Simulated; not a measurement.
# Changing one interface of TaC/MoSe2/TaC, part 6 of 7

The clean TaC/MoSe2/TaC junction against two with a changed interface. Both electrodes are TaC rock salt(111); the barrier is MoSe2 3R layers (two layers in the relaxed core). In the first transport cell, after relaxation, the nearest pair of electrode and barrier is Ta–Se at 2.59 Å, along the normal, at the lower face and Ta–Se at 2.60 Å, along the normal, at the upper one. Added layers are forced onto the same net, whatever their own spacing. All share a net of side 3.3 Å, which strains the lower electrode by +4.2 % and the barrier by +0.0 %, against typed lattice constants near PBE's. The first steps treat the bulk electrodes alone.

PBE+D3(BJ) DFT, plane waves, PAW files (the session's first sound run).

So far, transmission at the Fermi level (a spin, zone mean): step 4 (T(E) of the junction, inserted clean, atomic planes in the barrier 6) 0.0661; step 5 (conductance on a fine mesh, inserted clean, atomic planes in the barrier 6) 0.0477; step 7 (T(E) of the junction, inserted 1 monolayer of Zn at the left face, gap between …) 0.0732; step 8 (conductance on a fine mesh, inserted 1 monolayer of Zn at the left face, gap …) 0.0698.

## 9. Relaxation, 15 atoms, inserted 1 monolayer of Ag at the left face

This step: PBE+D3(BJ) DFT, plane waves, PAW files.

System of this step: TaC/1 monolayer of Ag/MoSe2/TaC. The cell holds 15 atoms: 4 C, 4 Ta, 1 Ag, 4 Se and 2 Mo. Cell: a = 3.300 Å, b = 3.300 Å, c = 41.711 Å, α = 90.0°, β = 90.0°, γ = 120.0°. Vacuum lies along c.

The new interface needs a relaxation of its own, since bond lengths at the faces set the dipole and the overlap. A short slab in vacuum serves: only the barrier and the layers next to it are taken over, and later cells can add or drop layers in the barrier's middle. The dipole correction removes the field that unlike faces would set up across the vacuum. Dispersion is added because the sheets are held by van der Waals forces.

input.yaml

```yaml
crystal:
  lattice:
    - [3.3, 0.0, 0.0]
    - [-1.65, 2.8578838325, 0.0]
    - [0.0, 0.0, 41.7106363377]
  atoms:
    - { symbol: C, position: [0.0, 0.0, 0.1917976013] }
    - { symbol: Ta, position: [0.33333333, 0.66666667, 0.2218977481] }
    - { symbol: C, position: [0.66666667, 0.33333333, 0.2519978948] }
    - { symbol: Ta, position: [0.0, 0.0, 0.2820980415] }
    - { symbol: Ag, position: [0.33333333, 0.66666667, 0.3437368045] }
    - { symbol: Se, position: [0.33333333, 0.66666667, 0.413263435] }
    - { symbol: Mo, position: [0.0, 0.0, 0.4533011843] }
    - { symbol: Se, position: [0.33333333, 0.66666667, 0.4933389336] }
    - { symbol: Se, position: [0.0, 0.0, 0.5682998294] }
    - { symbol: Mo, position: [0.66666667, 0.33333333, 0.6083375787] }
    - { symbol: Se, position: [0.0, 0.0, 0.648375328] }
    - { symbol: Ta, position: [0.0, 0.0, 0.7179019585] }
    - { symbol: C, position: [0.33333333, 0.66666667, 0.7480021052] }
    - { symbol: Ta, position: [0.66666667, 0.33333333, 0.7781022519] }
    - { symbol: C, position: [0.0, 0.0, 0.8082023987] }
kpoints:
  mp_grid: { grid: [8, 8, 1] }
scf:
  occupations: { method: fermi_dirac, width: 0.1 }
  max_iter: 150
hamiltonian:
  xc: pbe
  dispersion: d3bj
efield:
  axis: 3
  dipole_correction: true
relax:
  f_tol: 0.04
  max_steps: 60
output:
  forces: true
```

Run with:

```
dft run input.yaml --threads 4 --pin off --max-ram 10240MiB --backend cpu --events-out ev --progress --plain --runs-dir out
```

Numbers of over 12 decimals in the logs are rounded to 6 here.

What it wrote:

```text
[...]
Crystal: 15 atoms, lattice volume = 393.374 Å³
Basis set: ecut = 420 eV, 7831 PW (Γ), exchange–correlation on 48×48×576 points (8 copies of the dense FFT grid, shifted against one another)
Bands: 108, of which v1, the nominal top of the filled ones, is band 90 counted from 1 (89 counted from 0)
Symmetry: 6 space group operations
[...]
- { symbol: Mo, position: [0.666667, 0.333333, 0.603513] }
    - { symbol: Se, position: [-1.4802973658222337e-17, -3.45402718864183e-17, 0.644243] }
    - { symbol: Ta, position: [-1.4802973658222245e-17, -3.454027188641812e-17, 0.706630] }
    - { symbol: C, position: [0.333333, 0.666667, 0.729512] }
    - { symbol: Ta, position: [0.666667, 0.333333, 0.766580] }
    - { symbol: C, position: [-1.480297365822071e-17, -3.4540271886415085e-17, 0.786396] }
[key lines of the parts left out:]
SCF converged after 7 iterations
Free energy (F): -80118.851259 eV
Fermi energy:    6.553534 eV
Dipole field:    D = 0.000062 V/Å  (p = 0.000136 e·Å, saw-weighted, corrected)
Work function:   Φ+ = 6.3535 eV   Φ− = 6.3561 eV
```

Run time: 1.7 min. Hardware: 4 threads of Arm Neoverse V1, shared host; peak memory 1.3 GiB.

Step by step:

| step | energy less that of the first step (eV) | largest force component (eV/Å) |
| --- | --- | --- |
| 1 | 0.0000 | 3.4601 |
| 2 | -1.5478 | 1.7685 |
| 3 | -2.3192 | 0.4474 |
| 4 | -2.4523 | 0.4115 |
| 5 | -2.5182 | 0.3287 |
| 6 | -2.5778 | 0.1126 |
| 7 | -2.6003 | 0.0947 |
| 8 | -2.6022 | 0.0492 |
| 9 | -2.6029 | 0.0041 |

The run keeps the 6 symmetry operations that it works with, so distortions that break them were not tested.

The atoms that moved most (Å):

| atom | dx | dy | dz | length |
| --- | --- | --- | --- | --- |
| C1 | 0.000 | 0.000 | 1.015 | 1.015 |
| C15 | 0.000 | 0.000 | -0.910 | 0.910 |
| C3 | 0.000 | 0.000 | 0.888 | 0.888 |
| C13 | 0.000 | 0.000 | -0.771 | 0.771 |
| Ta4 | 0.000 | 0.000 | 0.589 | 0.589 |
| Ta2 | 0.000 | 0.000 | 0.580 | 0.580 |
| Ta14 | 0.000 | 0.000 | -0.481 | 0.481 |
| Ta12 | 0.000 | 0.000 | -0.470 | 0.470 |

The largest force component on a free atom ends at 0.0041 eV/Å. The work functions of the outer faces are 6.36 and 6.35 eV.

## 10. T(E) of the junction, inserted 1 monolayer of Ag at the left face, gap between the electrodes 17.12 Å

This step: PBE DFT, plane waves, PAW files; ballistic transmission by layer matching between semi-infinite leads.

System of this step: TaC/1 monolayer of Ag/MoSe2/TaC. The cell holds 37 atoms: 16 Ta, 14 C, 1 Ag, 4 Se and 2 Mo. Its edges and angles: a = 3.300 Å, b = 3.300 Å, c = 65.231 Å, α = 90.0°, β = 90.0°, γ = 120.0°. Regions: left electrode, 15 atoms (8 Ta and 7 C); barrier, 7 atoms (1 Ag, 4 Se and 2 Mo); right electrode, 15 atoms (8 Ta and 7 C). Vacuum lies along c.

A wide window again for the changed junction, to set beside the clean one.

input.yaml

```yaml
crystal:
  lattice:
    - [3.3, 0.0, 0.0]
    - [-1.65, 2.8578838325, 0.0]
    - [0.0, 0.0, 65.2309548301]
  atoms:
    - { symbol: Ta, position: [0.33333333, 0.66666667, 0.1073110154] }
    - { symbol: C, position: [0.66666667, 0.33333333, 0.1262980125] }
    - { symbol: Ta, position: [0.0, 0.0, 0.1452850096] }
    - { symbol: C, position: [0.33333333, 0.66666667, 0.1642720067] }
    - { symbol: Ta, position: [0.66666667, 0.33333333, 0.1832590037] }
    - { symbol: C, position: [0.0, 0.0, 0.2022460008] }
    - { symbol: Ta, position: [0.33333333, 0.66666667, 0.2212329979] }
    - { symbol: C, position: [0.66666667, 0.33333333, 0.240219995] }
    - { symbol: Ta, position: [0.0, 0.0, 0.259206992] }
    - { symbol: C, position: [0.33333333, 0.66666667, 0.2781939891] }
    - { symbol: Ta, position: [0.66666667, 0.33333333, 0.2971809862] }
    - { symbol: C, position: [0.0, 0.0, 0.3161679833] }
    - { symbol: Ta, position: [0.33333333, 0.66666667, 0.3351549803] }
    - { symbol: C, position: [0.66666667, 0.33333333, 0.3541419774] }
    - { symbol: Ta, position: [0.0, 0.0, 0.3687986527] }
    - { symbol: Ag, position: [0.33333333, 0.66666667, 0.4025654742] }
    - { symbol: Se, position: [0.33333333, 0.66666667, 0.4432148472] }
    - { symbol: Mo, position: [0.0, 0.0, 0.4687208918] }
    - { symbol: Se, position: [0.33333333, 0.66666667, 0.4943033302] }
    - { symbol: Se, position: [0.0, 0.0, 0.5398336977] }
    - { symbol: Mo, position: [0.66666667, 0.33333333, 0.5652904456] }
    - { symbol: Se, position: [0.0, 0.0, 0.5913343449] }
    - { symbol: Ta, position: [0.0, 0.0, 0.6312265165] }
    - { symbol: C, position: [0.33333333, 0.66666667, 0.6458580226] }
    - { symbol: Ta, position: [0.66666667, 0.33333333, 0.6648450197] }
    - { symbol: C, position: [0.0, 0.0, 0.6838320167] }
    - { symbol: Ta, position: [0.33333333, 0.66666667, 0.7028190138] }
    - { symbol: C, position: [0.66666667, 0.33333333, 0.7218060109] }
    - { symbol: Ta, position: [0.0, 0.0, 0.740793008] }
    - { symbol: C, position: [0.33333333, 0.66666667, 0.759780005] }
    - { symbol: Ta, position: [0.66666667, 0.33333333, 0.7787670021] }
    - { symbol: C, position: [0.0, 0.0, 0.7977539992] }
    - { symbol: Ta, position: [0.33333333, 0.66666667, 0.8167409963] }
    - { symbol: C, position: [0.66666667, 0.33333333, 0.8357279933] }
    - { symbol: Ta, position: [0.0, 0.0, 0.8547149904] }
    - { symbol: C, position: [0.33333333, 0.66666667, 0.8737019875] }
    - { symbol: Ta, position: [0.66666667, 0.33333333, 0.8926889846] }
kpoints:
  mp_grid: { grid: [12, 12, 1] }
scf:
  occupations: { method: fermi_dirac, width: 0.1 }
  max_iter: 150
hamiltonian:
  xc: pbe
output:
  transmission:
    kmesh: [12, 12]
    e_range: [-2, 3]
    de: 0.1
    leads: [[6, 8], [29, 31]]
  dos: { projected: true, e_range: [-6, 5], de: 0.05 }
  write_potential: true
  write_density: true
  volumetric_format: npy
```

What it wrote:

```text
[...]
Crystal: 37 atoms, lattice volume = 615.194 Å³
Basis set: ecut = 420 eV, 12219 PW (Γ)
Bands: 225, of which v1, the nominal top of the filled ones, is band 188 counted from 1 (187 counted from 0)
Symmetry: 6 space group operations
[...]
k-points: 19 of 144 (time reversal used)
[...]
--- Transmission ---
  basis      : 85 plane waves across, 67 finite elements along
  points     : 19, standing for a mesh of 12 x 12
[...]
channels       : 1.416667e0 a spin
[...]
slowest decay  : 0.1352 /Å at (0.3333, 0.3333)
[...]
channels       : 1.416667e0 a spin
[...]
slowest decay  : 0.1394 /Å at (0.3333, 0.3333)
  junction   : crystal 0 to crystal 1, 16.82 to 48.23 Å
    transmission   : 1.661715e-2 a spin
[...]
[key lines of the parts left out:]
SCF converged after 12 iterations
Free energy (F): -201823.069136 eV
Fermi energy:    13.360948 eV
```

Wall time 4.8 min (4 threads); peak memory 4.7 GiB.

One spin. The transmission, zone mean by energy, zero at the Fermi level:

| energy (eV) | transmission, zone mean |
| --- | --- |
| -2.00 | 0.00296 |
| -1.80 | 0.00677 |
| -1.50 | 7.0e-4 |
| -1.30 | 1.3e-4 |
| -1.00 | 8.1e-4 |
| -0.80 | 0.00107 |
| -0.60 | 0.00161 |
| -0.30 | 0.00348 |
| -0.10 | 0.00811 |
| 0.00 | 0.0166 |
| 0.10 | 0.0310 |
| 0.40 | 0.155 |
| 0.60 | 0.197 |
| 0.70 | 0.271 |
| 0.90 | 0.138 |
| 1.00 | 0.265 |
| 1.10 | 0.161 |
| 1.20 | 0.235 |
| 1.30 | 0.212 |
| 1.60 | 0.215 |
| 1.80 | 0.289 |
| 2.00 | 0.0716 |
| 2.30 | 0.0641 |
| 2.50 | 0.0720 |
| 2.60 | 0.238 |
| 2.80 | 0.221 |
| 3.00 | 0.0682 |

At the Fermi level the transmission is 0.017, as a zone mean for one spin on this coarse mesh. In the worse lead the potential repeats within 83 meV, which the program flags as too much for a lead, so G carries that doubt.

## 11. Conductance, inserted 1 monolayer of Ag at the left face, gap between the electrodes 17.12 Å

The conductance of the changed junction, on the mesh and energies of the first conductance run.

input.yaml: that of step 10 with these lines changed.

```diff
@@ -52,9 +52,5 @@
   transmission:
-    kmesh: [12, 12]
-    e_range: [-2, 3]
-    de: 0.1
+    kmesh: [30, 30]
+    e_range: [-0.26, 0.27]
+    de: 0.0375
     leads: [[6, 8], [29, 31]]
-  dos: { projected: true, e_range: [-6, 5], de: 0.05 }
-  write_potential: true
-  write_density: true
-  volumetric_format: npy
```

What it wrote:

```text
[...]
Crystal: 37 atoms, lattice volume = 615.194 Å³
Basis set: ecut = 420 eV, 12219 PW (Γ)
Bands: 225, of which v1, the nominal top of the filled ones, is band 188 counted from 1 (187 counted from 0)
Symmetry: 6 space group operations
[...]
k-points: 19 of 144 (time reversal used)
[...]
channels       : 1.380000e0 a spin
[...]
slowest decay  : 0.1340 /Å at (0.3333, 0.3333)
[...]
filled         : 26.6 meV under the level at which it is neutral
    channels       : 1.380000e0 a spin
[...]
slowest decay  : 0.1382 /Å at (0.3333, 0.3333)
  junction   : crystal 0 to crystal 1, 16.82 to 48.23 Å
    transmission   : 1.479621e-2 a spin
[...]
resistance     : 7.8689e-2 Ω µm² beyond half of each lead's own
[key lines of the parts left out:]
SCF converged after 12 iterations
Free energy (F): -201823.069136 eV
Fermi energy:    13.360948 eV
```

Elapsed: 6 min, on 4 threads; peak memory 4 GiB.

G = 1.3e13 S/m² (1/G = 0.0796 Ω µm²), 0.32 times the clean junction. The largest error estimate is 106 %, from the leads' potential steps. In the worse lead the potential repeats within 83 meV, which the program flags as too much for a lead, so G carries that doubt.

## 12. The runs side by side

This step: Conductance with and without an inserted layer.

No new run: the results side by side.

Ladder, by row:

| level | run | G (S/m²) | resistance beyond half of each lead's own (Ω µm²) | core seconds |
| --- | --- | --- | --- | --- |
| clean | converged | 3.93e13 | 0.02459 | 1181 |
| 1 monolayer of Zn at the left face | converged | 5.74e13 | 0.01653 | 1413 |
| 1 monolayer of Ag at the left face | converged | 1.26e13 | 0.07869 | 1346 |

(Part 6 of 7 ends here.)

[Logs are printed without paths, hosts, clocks, repeated set-up lines and the standing remarks that a program may print on its own settings, such as how far it seeks lower states.]

[Hosts, paths, dates, database ids (printed as entryN), source tags and the programs' standing remarks are cut or masked in the printed files.]
